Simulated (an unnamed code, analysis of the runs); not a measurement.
# linear Al chain: one bond drawn out, part 2 of 4

Wanted: the passage from contact to tunnelling in a linear Al chain.

unnamed code; DFT PBEsol, plane waves, PAW; relaxation of a chain's period (the session's first sound run).

So far. Step 2 (The relaxed wire): The cell's length comes to 2.407 Å with no moment.

### 3. The perfect wire

This step: DFT PBEsol, plane waves, PAW; channels and complex bands of a perfect chain (unnamed code).

At the relaxed period the Bloch states of the perfect chain are found at each energy: those that move forward count the open channels, and those that decay describe how a disturbance dies away inside the wire itself. An energy step of 0.035 eV is under the 0.039 eV that the program asks for its thermal average at 300 K.

Contents of input.yaml:

```yaml
crystal:
  lattice:
    - [7.5, 0.0, 0.0]
    - [0.0, 7.5, 0.0]
    - [0.0, 0.0, 2.4074140682]
  atoms:
    - { symbol: Al, position: [0.5, 0.5, 0.0] }
kpoints:
  mp_grid: { grid: [1, 1, 34] }
scf:
  occupations: { method: fermi_dirac, width: 0.05 }
hamiltonian:
  xc: pbesol
output:
  transmission:
    e_range: [-2, 2]
    de: 0.035
    kmesh: [1, 1]
    reduced_basis: true
    leads: [[0, 0]]
```

Run with:

```console
> dft run input.yaml --threads 4 --pin off --max-ram 8192MiB --backend cpu --events-out ev --progress --plain --runs-dir out
```

Numbers of over 12 decimals in the logs are rounded to 6 here.

Output:

```text
[...]
Crystal: 1 atoms, lattice volume = 135.417 Å³
Basis set: ecut = 420 eV, 2625 PW (Γ)
Bands: 6, of which v1, the nominal top of the filled ones, is band 2 counted from 1 (1 counted from 0)
Symmetry: 16 space group operations
[...]
k-points: 18 of 34
[...]
SCF iter   1: F=—  HF=-522.390669 eV  |F-HF|=—  |Δ(HF+E_count)|=         —  Δρ=1.99e-3  dr2=6.11e-3  ethr=1.77e-3  ⟨swp⟩=7.3  Hψ=1226  notcnv=0
[...]
SCF iter   6: F=-522.392507 eV  HF=-522.392507 eV  |F-HF|=2.29e-11  |Δ(HF+E_count)|=   7.55e-9  Δρ=1.76e-7  dr2=1.74e-10  ethr=8.00e-11  ⟨swp⟩=2.4  Hψ=382  notcnv=0
SCF 1 converged in 6 iterations: F = -522.392507 eV  dr2 = 1.74e-10
[...]
transmission: 3 of 18 steps passed
transmission: 6 of 18 steps passed
[...]
transmission: 18 of 18 steps passed
SCF converged after 6 iterations
Free energy (F): -522.392507 eV
[...]
Internal energy: -522.381424 eV  (E = F + TS)
E sigma→0 (E₀):  -522.386965 eV
Entropy (-TS):   -0.011083 eV (-11.083 meV/atom)
Fermi energy:    -2.554448 eV
[...]
--- Band table (eV; the first three rows and the last of 18) ---
[...]
--- Transmission ---
  basis      : 497 plane waves across, 3 finite elements along
  points     : 1, standing for a mesh of 1 x 1
  filling    : by the input's occupations and mesh, since the crystals that have channels conduct as metals do. If one of these is a semiconductor, that mesh has misplaced its level
  energies   : 115 from -2.000000 to 1.990000 eV about the Fermi level, 0.035000 eV apart; the leads are filled to 0.000000 eV, and channels, transmission and decay are at -0.005000 eV
  crystal 0  : Al1, at the sites [0, 0], period 2.4074 Å: whole cells are its period
    offset         : up to 0.0000 Å between an atom of the period and one for which it stands
    filled         : 2.3 meV over the level at which it is neutral
    channels       : 2.000000e0 a spin
    conductance    : 2.7549e14 S/m² at 300 K; may be off by some 0.0 % by where its bands' edges are placed, 0.0 % from the distance to neutral
```

Elapsed: 3.5 s, on 4 threads of Intel Xeon Platinum 8488C (Sapphire Rapids), shared host; peak memory 0.47 GiB.

Reading the cycles: dr2 is the Hartree energy of the density residual (eV), the measure of convergence; HF is the Harris–Foulkes estimate of the energy, which meets the free energy F at convergence.

This step gave:

```yaml
energy_at_zero_smearing: -522.3870 eV
channels_at_the_energy_nearest_the_fermi_level_one_spin: 2
conductance_of_the_lead_as_this_run_defines_it: 2.000 G₀
band_gap: 0 eV
```

The open channels of the lead, one spin by energy, zero at the Fermi level:

energy (eV), open channels of the lead, one spin and a bar:
```
    -2.00       1.00 ##########
    -1.90       1.00 ##########
    -1.79       1.00 ##########
    -1.69       1.00 ##########
    -1.58       1.00 ##########
    -1.48       1.00 ##########
    -1.37       1.00 ##########
    -1.23       0.00 
    -1.12       0.00 
    -1.02       0.00 
    -0.92       0.00 
    -0.81       0.00 
    -0.70       0.00 
    -0.60       0.00 
    -0.49       0.00 
    -0.39       0.00 
    -0.28       2.00 ####################
    -0.18       2.00 ####################
    -0.07       2.00 ####################
    -0.01       2.00 ####################
     0.07       2.00 ####################
     0.17       2.00 ####################
     0.28       2.00 ####################
     0.38       2.00 ####################
     0.48       2.00 ####################
     0.59       2.00 ####################
     0.69       2.00 ####################
     0.80       2.00 ####################
     0.91       3.00 ##############################
     1.01       3.00 ##############################
     1.11       3.00 ##############################
     1.22       3.00 ##############################
     1.36       3.00 ##############################
     1.47       3.00 ##############################
     1.57       3.00 ##############################
     1.68       3.00 ##############################
     1.78       3.00 ##############################
     1.89       3.00 ##############################
     1.99       3.00 ##############################
```

The slowest values at each energy, most degenerate partners merged, listed up to 1.5 1/Å. Im kz of the slowest decaying states against energy, zero at the Fermi level:

```tsv
energy (eV)	decay 1 (Å⁻¹)	decay 2 (Å⁻¹)	decay 3 (Å⁻¹)	decay 4 (Å⁻¹)
-2.0000	0.675	1.13	1.26	1.38
-1.7550	0.622	1.10	1.24	1.35
-1.5100	0.564	1.08	1.21	1.33
-1.2650	0.499	1.05	1.18	1.30
-0.9850	0.0808	0.412	1.01	1.15
-0.7400	0.103	0.318	0.977	1.12
-0.4950	0.114	0.179	0.944	1.09
-0.2500	0.118	0.909	1.06	1.20
-0.0050	0.115	0.873	1.03	1.17
0.2400	0.105	0.836	1.00	1.14
0.4850	0.0867	0.796	0.969	1.11
0.7650	0.0435	0.748	0.930	1.08
1.0100	0.704	0.894	1.05	1.18
1.2550	0.656	0.858	1.02	1.15
1.5000	0.605	0.819	0.986	1.12
1.7450	0.548	0.779	0.953	1.09
```

By hand: the program gives 2.7549 × 10^14 S/m² over the cell's cross-section of 56.25 Å² = 5.625 × 10^-19 m², so one cell conducts 1.550 × 10^-4 S. Divided by G0 = 2e²/h = 7.748 × 10^-5 S this is 2.00 G0, a resistance of 6.45 kΩ.

At the computed energy nearest the Fermi level there are 2 channels a spin, and the thermal average gives 2.00 G₀.

### 4. The open system, stretch of the bond -0.2 Å

This step: DFT PBEsol, plane waves, PAW; transmission of a junction in a chain (unnamed code).

System of this step: linear Al chain. The cell holds 13 atoms: 13 Al. Its edges and angles: a = 7.500 Å, b = 7.500 Å, c = 31.096 Å, α = 90.0°, β = 90.0°, γ = 90.0°. Vacuum lies along a and b. The structure's axis is c.

The cell is now read as a scatterer between two semi-infinite leads, named by two sites one period apart. The scattering states in its self-consistent potential are matched to the leads' states at each energy. One point across is taken, as for a wire in vacuum.

Contents of input.yaml:

```yaml
crystal:
  lattice:
    - [7.5, 0.0, 0.0]
    - [0.0, 7.5, 0.0]
    - [0.0, 0.0, 31.0963828864]
  atoms:
    - { symbol: Al, position: [0.5, 0.5, 0.0] }
    - { symbol: Al, position: [0.5, 0.5, 0.077417817] }
    - { symbol: Al, position: [0.5, 0.5, 0.154835633] }
    - { symbol: Al, position: [0.5, 0.5, 0.23225345] }
    - { symbol: Al, position: [0.5, 0.5, 0.309671267] }
    - { symbol: Al, position: [0.5, 0.5, 0.387089083] }
    - { symbol: Al, position: [0.5, 0.5, 0.458075284] }
    - { symbol: Al, position: [0.5, 0.5, 0.5354931] }
    - { symbol: Al, position: [0.5, 0.5, 0.612910917] }
    - { symbol: Al, position: [0.5, 0.5, 0.690328733] }
    - { symbol: Al, position: [0.5, 0.5, 0.76774655] }
    - { symbol: Al, position: [0.5, 0.5, 0.845164367] }
    - { symbol: Al, position: [0.5, 0.5, 0.922582183] }
kpoints:
  mp_grid: { grid: [1, 1, 4] }
scf:
  occupations: { method: fermi_dirac, width: 0.05 }
hamiltonian:
  xc: pbesol
output:
  transmission:
    e_range: [-2, 2]
    de: 0.035
    kmesh: [1, 1]
    reduced_basis: true
    leads: [[12, 0]]
  dos: { projected: true, e_range: [-4, 3] }
  write_potential: true
  write_density: true
  volumetric_format: npy
```

Output:

```text
[...]
Crystal: 13 atoms, lattice volume = 1749.172 Å³
Basis set: ecut = 420 eV, 34215 PW (Γ)
Bands: 33, of which v1, the nominal top of the filled ones, is band 20 counted from 1 (19 counted from 0)
Symmetry: 16 space group operations
[...]
k-points: 3 of 4
[...]
SCF iter   1: F=—  HF=-6790.881502 eV  |F-HF|=—  |Δ(HF+E_count)|=         —  Δρ=2.06e-3  dr2=1.41e-1  ethr=1.77e-3  ⟨swp⟩=7.7  Hψ=564  notcnv=0
[...]
SCF iter   8: F=-6790.899778 eV  HF=-6790.899778 eV  |F-HF|=2.29e-8  |Δ(HF+E_count)|=   5.60e-9  Δρ=5.79e-7  dr2=2.98e-8  ethr=2.56e-10  ⟨swp⟩=7.3  Hψ=281  notcnv=0
SCF 1 converged in 8 iterations: F = -6790.899778 eV  dr2 = 2.98e-8
[...]
transmission: 39 of 234 steps passed
transmission: 78 of 234 steps passed
[...]
transmission: 234 of 234 steps passed
WARN: The output density's exchange-correlation potential varies sharply where the density is thin. Do not read a vacuum level from v_tot or v_xc, or from such a field of the output density. On a cell that repeats whose density bears no net charge and no dipole along the vacuum's axis use v_es (v_loc + v_h of the components); under efield.dipole_correction with no amplitude use v_es + v_field, which holds any externa [...]
SCF converged after 8 iterations
Free energy (F): -6790.899778 eV
[...]
Internal energy: -6790.755422 eV  (E = F + TS)
E sigma→0 (E₀):  -6790.827600 eV
Entropy (-TS):   -0.144356 eV (-11.104 meV/atom)
Fermi energy:    -2.559467 eV
[...]
--- Band table (eV) ---
  k-point 0: bands = [... 16 lower, -2.8113, -2.7939, -2.7939, -2.3831, -2.3831, -2.3546, -2.3546, -1.6721, ... 9 higher]
  k-point 1: bands = [... 16 lower, -2.8660, -2.7211, -2.7211, -2.5046, -2.5046, -2.2154, -2.2154, -1.8530, ... 9 higher]
  k-point 2: bands = [... 16 lower, -2.9043, -2.6298, -2.6298, -2.6139, -2.6139, -2.0657, -2.0657, -2.0204, ... 9 higher]
--- Transmission ---
  basis      : 497 plane waves across, 39 finite elements along
  points     : 1, standing for a mesh of 1 x 1
[...]
crystal 0  : Al1, at the sites [12, 0], period 2.4074 Å, over 31.30 Å; its Hamiltonian steps by up to 1.7 meV
[...]
filled         : 5.8 meV over the level at which it is neutral
    channels       : 2.000000e0 a spin
[...]
junction   : crystal 0 to crystal 0, -1.90 to 26.79 Å
    transmission   : 1.972424e0 a spin
    error estimate : 1.238958e-3 a spin from the reduction of the transverse basis, at the most 2.841208e-3 at -0.285000 eV
    conductance    : 2.7152e14 S/m² at 300 K (2.7151e14 on every other energy)
    error estimate : 0.0 % from the energy spacing and 0.0 % from band edges of the leads and from resonances (wavevectors taken as independent; lower de), 0.0 % from the reduction of the transverse basis, 0.0 % from the steps of its leads' Hamiltonians or their offsets (lay more layers), 0.0 % from the distance to neutral
    resistance     : 5.3040e-5 Ω µm² beyond half of each lead's own
```

Run time: 12 s. Hardware: 4 threads; peak memory 1.7 GiB; 44 s of CPU time.

This step gave:

```
energy at zero smearing                                      : -6790.8276 eV
transmission at the energy nearest the Fermi level, one spin : 1.972
step of the lead's Hamiltonian                               : 1.7 meV
conductance of the junction                                  : 1.971 G₀
```

Table of transmission, one spin by energy, zero at the Fermi level:

```tsv
energy (eV)	transmission, one spin
-2.00	0.999
-1.90	0.999
-1.79	1.000
-1.69	1.000
-1.58	0.998
-1.48	0.993
-1.37	0.974
-1.23	0
-1.12	0
-1.02	0
-0.92	0
-0.81	0
-0.70	0
-0.60	0
-0.49	0
-0.39	0
-0.28	1.90
-0.18	1.96
-0.07	1.97
-0.01	1.97
0.07	1.97
0.17	1.96
0.28	1.94
0.38	1.93
0.48	1.93
0.59	1.92
0.69	1.92
0.80	1.92
0.91	2.37
1.01	2.61
1.11	2.71
1.22	2.76
1.36	2.80
1.47	2.82
1.57	2.84
1.68	2.85
1.78	2.86
1.89	2.87
1.99	2.88
```

Open channels of the lead, one spin against energy, zero at the Fermi level:

```tsv
energy (eV)	open channels of the lead, one spin
-2.000	1
-1.790	1
-1.615	1
-1.405	1
-1.195	0
-0.985	0
-0.810	0
-0.600	0
-0.390	0
-0.215	2
-0.005	2
0.205	2
0.415	2
0.590	2
0.800	2
1.010	3
1.185	3
1.395	3
1.605	3
1.815	3
```

Projected DOS an atom over height of the atomic layer and energy from the Fermi level. Layers: Al Al Al Al Al Al Al Al Al Al Al Al Al (hydrogen named only where alone); broadened by a Gaussian of 0.15 eV, since few k-points sample the long cell.

Ten even steps from '_' (0.02 states/eV) to '@' (1.94 states/eV), each cell a mean:
```
--==--==----==--==--==--==
==**--++----++--**==**==**
++====++----++====++==++==
==--====----====--==--++--
++--++========++--++++--++
++**##++++++++##**++******
@@@@@@##%%%%##@@@@@@@@@@@@
%%%%%%%%@@@@%%%%%%%%%%%%%%
........::::..............
__________________________
__________________________
..........................
..........................
........____..............
..........................
..__............__........
____....____....____......
....__........__......__..
..........................
..........................
..........................
..........................
```
Columns: height of the atomic layer (Å) from 2.41 to 31.1; rows upwards: energy from the Fermi level (eV) from -3.98 to 1.47.

By hand: the program gives 2.7152 × 10^14 S/m² over the cell's cross-section of 56.25 Å² = 5.625 × 10^-19 m², so one cell conducts 1.527 × 10^-4 S. Divided by G0 = 2e²/h = 7.748 × 10^-5 S this is 1.97 G0, a resistance of 6.55 kΩ.

The conductance is 1.97 G₀, with 2 channels a spin open in the lead. The lead's Hamiltonian steps by 1.7 meV, which the program lets pass, though it counts in the error estimate.

### 5. Transmission, stretch of the bond 0.3 Å

The bond is now opened by 0.3 Å, the other bonds kept.

The cell differs from the one that the last finished run ended in (c 31.096 → 31.596 Å).

input.yaml, the sections that differ from step 4:

```yaml
crystal:
  lattice:
    - [7.5, 0.0, 0.0]
    - [0.0, 7.5, 0.0]
    - [0.0, 0.0, 31.5963828864]
  atoms:
    - { symbol: Al, position: [0.5, 0.5, 0.0] }
    - { symbol: Al, position: [0.5, 0.5, 0.076192711] }
    - { symbol: Al, position: [0.5, 0.5, 0.152385422] }
    - { symbol: Al, position: [0.5, 0.5, 0.228578133] }
    - { symbol: Al, position: [0.5, 0.5, 0.304770844] }
    - { symbol: Al, position: [0.5, 0.5, 0.380963555] }
    - { symbol: Al, position: [0.5, 0.5, 0.466651023] }
    - { symbol: Al, position: [0.5, 0.5, 0.542843734] }
    - { symbol: Al, position: [0.5, 0.5, 0.619036445] }
    - { symbol: Al, position: [0.5, 0.5, 0.695229156] }
    - { symbol: Al, position: [0.5, 0.5, 0.771421867] }
    - { symbol: Al, position: [0.5, 0.5, 0.847614578] }
    - { symbol: Al, position: [0.5, 0.5, 0.923807289] }
# kpoints, scf, hamiltonian, output: as in step 4
```

Output:

```text
[...]
Crystal: 13 atoms, lattice volume = 1777.297 Å³
Basis set: ecut = 420 eV, 34689 PW (Γ)
Bands: 33, of which v1, the nominal top of the filled ones, is band 20 counted from 1 (19 counted from 0)
Symmetry: 16 space group operations
[...]
k-points: 3 of 4
[...]
SCF iter   1: F=—  HF=-6790.854268 eV  |F-HF|=—  |Δ(HF+E_count)|=         —  Δρ=2.33e-3  dr2=7.47e-1  ethr=1.77e-3  ⟨swp⟩=7.7  Hψ=565  notcnv=0
[...]
SCF iter   8: F=-6790.853229 eV  HF=-6790.853229 eV  |F-HF|=1.91e-8  |Δ(HF+E_count)|=   1.00e-8  Δρ=6.00e-7  dr2=3.09e-8  ethr=2.56e-10  ⟨swp⟩=8.0  Hψ=316  notcnv=0
SCF 1 converged in 8 iterations: F = -6790.853229 eV  dr2 = 3.09e-8
[...]
transmission: 39 of 234 steps passed
transmission: 78 of 234 steps passed
[...]
transmission: 234 of 234 steps passed
[...]
SCF converged after 8 iterations
Free energy (F): -6790.853229 eV
[...]
Internal energy: -6790.703310 eV  (E = F + TS)
E sigma→0 (E₀):  -6790.778269 eV
Entropy (-TS):   -0.149920 eV (-11.532 meV/atom)
Fermi energy:    -2.546134 eV
[...]
--- Band table (eV) ---
  k-point 0: bands = [... 16 lower, -2.7953, -2.7687, -2.7687, -2.3834, -2.3834, -2.3404, -2.3404, -1.6996, ... 9 higher]
  k-point 1: bands = [... 16 lower, -2.8437, -2.7027, -2.7027, -2.4937, -2.4937, -2.2136, -2.2136, -1.8614, ... 9 higher]
  k-point 2: bands = [... 16 lower, -2.8783, -2.6192, -2.6192, -2.5945, -2.5945, -2.0796, -2.0796, -2.0120, ... 9 higher]
--- Transmission ---
  basis      : 497 plane waves across, 39 finite elements along
  points     : 1, standing for a mesh of 1 x 1
[...]
filled         : 3.2 meV over the level at which it is neutral
    channels       : 2.000000e0 a spin
[...]
junction   : crystal 0 to crystal 0, -1.90 to 27.29 Å
    transmission   : 1.930206e0 a spin
[...]
conductance    : 2.6546e14 S/m² at 300 K (2.6543e14 on every other energy)
[...]
resistance     : 1.3718e-4 Ω µm² beyond half of each lead's own
```

Run time: 12 s. Hardware: 4 threads; peak memory 1.7 GiB.

Numbers from this step:

- energy at zero smearing: -6790.7783 eV
- transmission at the energy nearest the Fermi level, one spin: 1.930
- step of the lead's Hamiltonian: 2.6 meV
- conductance of the junction: 1.927 G₀

Table of transmission, one spin by energy, zero at the Fermi level:

```tsv
energy (eV)	transmission, one spin
-2.00	0.986
-1.90	0.989
-1.79	0.992
-1.69	0.996
-1.58	0.999
-1.48	1.000
-1.37	0.993
-1.23	0
-1.12	0
-1.02	0
-0.92	0
-0.81	0
-0.70	0
-0.60	0
-0.49	0
-0.39	0
-0.28	1.75
-0.18	1.89
-0.07	1.93
-0.01	1.93
0.07	1.92
0.17	1.89
0.28	1.86
0.38	1.84
0.48	1.82
0.59	1.82
0.69	1.82
0.80	1.82
0.91	2.15
1.01	2.39
1.11	2.51
1.22	2.58
1.36	2.64
1.47	2.67
1.57	2.69
1.68	2.71
1.78	2.73
1.89	2.74
1.99	2.75
```

Projected DOS an atom over height of the atomic layer and energy from the Fermi level. Layers: Al Al Al Al Al Al Al Al Al Al Al Al Al (hydrogen named only where alone); broadened by a Gaussian of 0.15 eV, since few k-points sample the long cell.

Ten even steps from '0' (0.01 states/eV) to '9' (2.09 states/eV), each cell a mean:
```
4433233233444
2525244252525
4435466453443
5355466455353
4453455435445
5654666645655
8878988987888
8888866888888
1111111111111
0000000000000
0000000000000
1111111111111
1111111111111
1111111111111
1100011000111
0111011011100
1111011011110
0011011011001
1011111111011
1011011011011
1111111111111
1111111111111
```
Columns: height of the atomic layer (Å) from 0 to 29.2 (not evenly spaced); rows upwards: energy from the Fermi level (eV) from -3.98 to 1.47.

The conductance is 1.93 G₀, with 2 channels a spin open in the lead. The conductance is 0.98 times that of the last run that gave one. The lead's Hamiltonian steps by 2.6 meV, which the program lets pass, though it counts in the error estimate.

### 6. Landauer integrals

This step: Landauer integrals over the computed T(E), interpolated linearly between its energies (analysis of the runs above).

Conductance and thermopower are moments of T(E) over the thermal window; sliding the window along E stands for a gate that leaves T(E) rigid.

Numbers from this step:

| Item | Value |
| --- | --- |
| conductance at 300 K, interpolated from T(E) | 1.927 G₀ |
| thermopower at 300 K | 0.3388 μV/K |
| Lorenz number over L0 | 0.9950 |

T(E) held rigid; rough near sharp steps of T(E). Conductance at 300 K against shift of the leads' level:

```tsv
shift of the leads' level (eV)	conductance at 300 K (G₀)
-1.65	0.997
-1.50	0.999
-1.40	0.989
-1.25	0.433
-1.15	0.0190
-0.40	0.435
-0.30	1.62
-0.15	1.90
0.00	1.93
0.10	1.91
0.25	1.87
0.35	1.84
0.50	1.82
0.60	1.82
0.75	1.82
0.90	2.11
1.00	2.36
1.15	2.53
1.25	2.59
1.40	2.65
1.50	2.68
1.65	2.71
```

T(E) held rigid; rough near sharp steps of T(E). Table of thermopower at 300 K by shift of the leads' level:

shift of the leads' level (eV), thermopower at 300 K (μV/K) and a bar from the least value:
```
    -1.65          0 ####################
    -1.55          0 ####################
    -1.45          1 ####################
    -1.35         14 #####################
    -1.30         46 ######################
    -1.20        251 ##############################
    -0.50       -500 
    -0.40       -186 #############
    -0.30        -26 ###################
    -0.20         -5 ####################
    -0.10         -1 ####################
    -0.05          0 ####################
     0.05          1 ####################
     0.15          1 ####################
     0.25          1 ####################
     0.35          1 ####################
     0.45          0 ####################
     0.55          0 ####################
     0.65          0 ####################
     0.70          0 ####################
     0.80         -5 ####################
     0.90        -11 ####################
     1.00         -6 ####################
     1.10         -3 ####################
     1.20         -2 ####################
     1.30         -1 ####################
     1.35         -1 ####################
     1.45         -1 ####################
     1.55         -1 ####################
     1.65          0 ####################
```

The two levels move by half the bias each and T(E) is held rigid. Table of current from the zero-bias T(E) by bias:

```tsv
bias (V)	current from the zero-bias T(E) (μA)
0.000	0
0.100	14.9
0.200	29.8
0.300	44.6
0.400	59.2
0.500	73.5
0.600	87.4
0.700	100
0.800	110
0.900	118
1.000	125
1.100	133
1.200	140
1.300	147
1.400	154
1.500	161
1.600	168
1.700	175
1.800	183
1.900	191
2.000	200
```

By hand, Mott's formula: S = −(π²k²T/3e) d ln T/dE, and π²k²T/3e = 7.33 μV/K × eV at 300 K. The computed T is 1.93 at -0.075 eV and 1.92 at +0.065 eV, so d ln T/dE ≈ -0.0491 per eV and S ≈ 0.360 μV/K, against 0.339 from the integrals.

The thermopower is 0.339 μV/K. The Lorenz ratio is 0.99, where the Wiedemann-Franz law gives 1. Moving the level by up to 0.1 eV either way gives -1.1 to 0.93 μV/K.

(Continued in part 3 of 4.)

[Logs are printed without paths, hosts, clocks, repeated set-up lines and the standing remarks that a program may print on its own settings, such as how far it seeks lower states.]

[Hosts, paths, dates, database ids (printed as entryN), source tags and the programs' standing remarks are cut or masked in the printed files.]
